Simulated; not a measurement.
# From PBEsol to G0W0: SnO2 (1T monolayer), part 2 of 2

Aim: the quasiparticle gap of SnO2 (1T monolayer), starting from PBEsol.

PBEsol, then G0W0 on it, plane waves, PAW. Known limits of the many-body steps: not at the basis limit; coarse mesh for a sheet; no spin-orbit coupling.

So far. Step 2 (The PBEsol band structure): The gap is indirect, with the least direct gap 0.60 eV higher. Step 3 (The quasiparticle correction): The gap on the mesh goes from 2.82 eV to 5.23 eV, a correction of +2.41 eV. Between the two edge states, bare exchange in place of the xc potential would open the gap by 9.38 eV, and correlation takes back 6.97 eV. The start differs from the 2.80 eV found before because this mesh misses an edge.

### 3. The quasiparticle correction (continued)

Level of this step: G0W0 on PBEsol, plane waves, PAW; PAW set soft_1.

Limits: finite bands, cutoff and mesh; coarse mesh for a sheet; no spin-orbit coupling. v1 is the top filled band, c1 the lowest empty one. The levels before and after the correction (eV, zero at the valence-band top of each column):

```
           conduction bottom  valence top
Kohn-Sham               2.82         0.00
     G0W0               5.23         0.00
```

```
                        level  occupation  energy (eV)
Kohn-Sham                Γ v2           2       -0.671
Kohn-Sham                Γ v1           2       -0.591
Kohn-Sham                Γ c1           0        2.820
Kohn-Sham                Γ c2           0        5.854
Kohn-Sham  (0.167 0.333 0) v2           2       -0.416
Kohn-Sham  (0.167 0.333 0) v1           2        0.000
Kohn-Sham  (0.167 0.333 0) c1           0        6.061
Kohn-Sham  (0.167 0.333 0) c2           0        8.455
     G0W0                Γ v2           2       -0.581
     G0W0                Γ v1           2       -0.669
     G0W0                Γ c1           0        5.229
     G0W0                Γ c2           0        8.331
     G0W0  (0.167 0.333 0) v2           2       -0.408
     G0W0  (0.167 0.333 0) v1           2        0.000
     G0W0  (0.167 0.333 0) c1           0        9.102
     G0W0  (0.167 0.333 0) c2           0       11.080
```

How the two edges are built up, in eV (the quasiparticle level is the starting level plus Σx plus Σc less Vxc):

```
 run               edge  start      Σx     Σc     Vxc     Z     QP
G0W0        valence top  -8.42  -26.31   4.59  -20.60  0.75  -9.54
G0W0  conduction bottom  -5.60  -13.38  -2.38  -17.05  0.82  -4.32
```

The mesh misses an edge: the PBEsol gap is 2.82 eV on it and 2.80 eV over path and its own mesh together. Taking the shift of +2.41 eV as rigid gives 5.20 eV for the zone.

### 4. Spin-orbit coupling

Spin-orbit coupling can split or shift the edges; a non-collinear run measures by how much.

This step: DFT, PBEsol with spin-orbit coupling, plane waves, PAW; PAW set soft_1.

File input.yaml:

```yaml
crystal:
  lattice:
    - [3.1913106965, 0.0, 0.0]
    - [-1.5956553482, 2.7637561345, 0.0]
    - [0.0, 0.0, 27.2]
  atoms:
    - { symbol: Sn, position: [0.0, 0.0, 0.5] }
    - { symbol: O, position: [0.3333333333, 0.6666666667, 0.5369635201] }
    - { symbol: O, position: [0.6666666667, 0.3333333333, 0.4630364799] }
  periodic: [true, true, false]
kpoints:
  mp_grid: { grid: [9, 9, 1] }
  band_path:
    path:
      - [0, 0, 0]
      - [0.5, 0, 0]
      - [0.3333333333333, 0.3333333333333, 0]
      - [0, 0, 0]
    npoints: 10
hamiltonian:
  xc: pbesol
  pseudopotentials: { kind: paw_fr, paw: { folder: soft_1 }, xc_functional: pbe }
scf:
  occupations: { method: fixed }
  n_extra_bands: 10
magnetization:
  noncollinear: true
  spin_orbit: true
output:
  eigenvalues: true
```

Launch:

```sh
> dft run input.yaml --threads 4 --pin off --max-ram 17510MiB --backend cpu --events-out ev --progress --plain --runs-dir out
```

Numbers of over 12 decimals in the logs are rounded to 6 here.

Log:

```text
[...]
non-collinear run that drives no moment, with spin-orbit: no starting moment large enough to seed its density (crystal.atoms[].spin), no starting occupations that ask for one, no magnetisation constraint and no magnetic field, so the semilocal B_xc is pinned to zero
Crystal: 3 atoms, lattice volume = 239.904 Å³
Basis set: ecut = 420 eV, 4759 PW (Γ)
Bands: 36, of which v1, the nominal top of the filled ones, is band 26 counted from 1 (25 counted from 0)
Symmetry: 12 space group operations + 12 with time reversal
[...]
k-points: 12 of 81
Projection manifold: j_resolved (fully-relativistic pseudo-atomic orbitals)
[...]
SCF iter   1: F=—  HF=-7075.759893 eV  |F-HF|=—  |Δ(HF+E_count)|=         —  Δρ=5.99e-2  dr2=9.17e0  dr2_m=0.00e0 (ungated)  ethr=3.10e-3  |M|=0.00e0 ∫|m|=0.00e0 μB  |m|>n=0.0e0 m-floor=0.0e0 τ_xc=0.0e0  β_m=0.30  ⟨swp⟩=7.2  Hψ=1267  notcnv=0  defer=66
[...]
SCF iter   8: F=-7073.158004 eV  HF=-7073.158004 eV  |F-HF|=6.65e-9  |Δ(HF+E_count)|=   2.67e-8  Δρ=2.75e-6  dr2=1.16e-8  dr2_m=0.00e0 (ungated)  ethr=3.85e-10  |M|=0.00e0 ∫|m|=0.00e0 μB  |m|>n=0.0e0 m-floor=0.0e0 τ_xc=0.0e0  ⟨swp⟩=36.4  Hψ=2330  notcnv=0
SCF 1 converged in 8 iterations: F = -7073.158004 eV  dr2 = 1.16e-8
[...]
SCF converged after 8 iterations
Magnetization: |M| = 0.0000 μB,  M = (+0.0000, +0.0000, +0.0000) μB
Absolute magnetization: 0.0000 μB (∫|m|)
  site 0: m = (+0.0000, +0.0000, +0.0000) μB, |m| = 0.0000 μB  (R = 0.87 Å)
  site 1: m = (+0.0000, +0.0000, +0.0000) μB, |m| = 0.0000 μB  (R = 0.87 Å)
  site 2: m = (+0.0000, +0.0000, +0.0000) μB, |m| = 0.0000 μB  (R = 0.87 Å)
Free energy (F): -7073.158004 eV
[...]
Internal energy: -7073.158004 eV  (E = F + TS)
E sigma→0 (E₀):  -7073.158004 eV
Fermi energy:    -8.406783 eV
[...]
--- Band table (eV; the first three rows and the last of 12) ---
  k-point 0: bands = [... 22 lower, -9.0848, -9.0848, -9.0145, -9.0145, -5.5997, -5.5997, -2.5961, -2.5961, ... 6 higher]
  k-point 1: bands = [... 22 lower, -8.9667, -8.9667, -8.7271, -8.7271, -5.0022, -5.0022, -2.1544, -2.1544, ... 6 higher]
  k-point 2: bands = [... 22 lower, -8.8425, -8.8425, -8.5978, -8.5978, -3.8522, -3.8522, -1.3502, -1.3502, ... 6 higher]
  k-point 11: bands = [... 22 lower, -8.5539, -8.5539, -8.5428, -8.5428, -1.8681, -1.8681, 1.4887, 1.4887, ... 6 higher]
  ° read free of the cell's end (the report's vacuum.weakly_bound_levels)
```

Wall time 20 s (4 threads of Arm Neoverse V1, shared host); peak memory 0.95 GiB; 75 s of CPU time.

Numbers from this step:

* filled bands: 26
* gap: 2.800 eV
* valence top at: k = (0.233, 0.233, 0.000)
* conduction bottom at: Γ
* least direct gap: 3.400 eV
* cell height: 27.2 Å
* thickness between outer atoms: 2.011 Å
* ionisation potential (top face): 8.399 eV
* electron affinity (top face): 5.600 eV

The gap is that of PBEsol.

With spin-orbit coupling the PBEsol gap goes from 2.796 eV to 2.800 eV, a change of +0.004 eV, read at the same corners and edge points and on the mesh. Added to the G0W0 gap, 5.205 eV (5.229 eV on the mesh, less 0.024 eV for edges off it), it gives 5.209 eV.

### 5. Results

| Quantity | Value |
| --- | --- |
| PBEsol gap | 2.80 eV, indirect |
| G0W0 gap on the mesh | 5.23 eV, from k = (0.167, 0.333, 0.000) to k = Γ |
| G0W0 gap over the zone (rigid shift) | 5.20 eV |
| with the spin-orbit change | 5.21 eV |
| GW settings | 6×6×1 mesh, 465 empty bands, screening to 90 eV, PAW set soft_1 files |
| known limits | not at the basis limit; coarse mesh for a sheet |

**Reading.** The correction moves the gap on the mesh from 2.82 eV to 5.23 eV (+2.41 eV): the valence edge shifts by −1.12 eV and the conduction edge by +1.29 eV on the run's own scale; in a sheet such absolute shifts are far from their band limit. Z is 0.75 and 0.82 at the edges, as usual for well-defined quasiparticles. The GW step took 2.3 min, about 58 times the 2.4 s of the PBEsol step. Bands and cutoff are finite, so the gap is not at the basis limit. The miss can reach some tenths of an eV and take either sign; the mesh is an error of its own. The mesh in the plane is coarse for a sheet; gap and any exciton binding can still move on denser ones.

[Paths, hosts, dates, memory and timing lines, banners, echoed tables and standing remarks are left out of the program output.]

[Logs are printed without paths, hosts, clocks, repeated set-up lines and the standing remarks that a program may print on its own settings, such as how far it seeks lower states.]

[Runs of the session that timed out or met a known fault of the program may be left out.]

[Cells called generated may have been cut or substituted from an entry of the Crystallography Open Database or the Materials Project.]

[Hosts, paths, dates, database ids (printed as entryN), source tags and the programs' standing remarks are cut or masked in the printed files.]
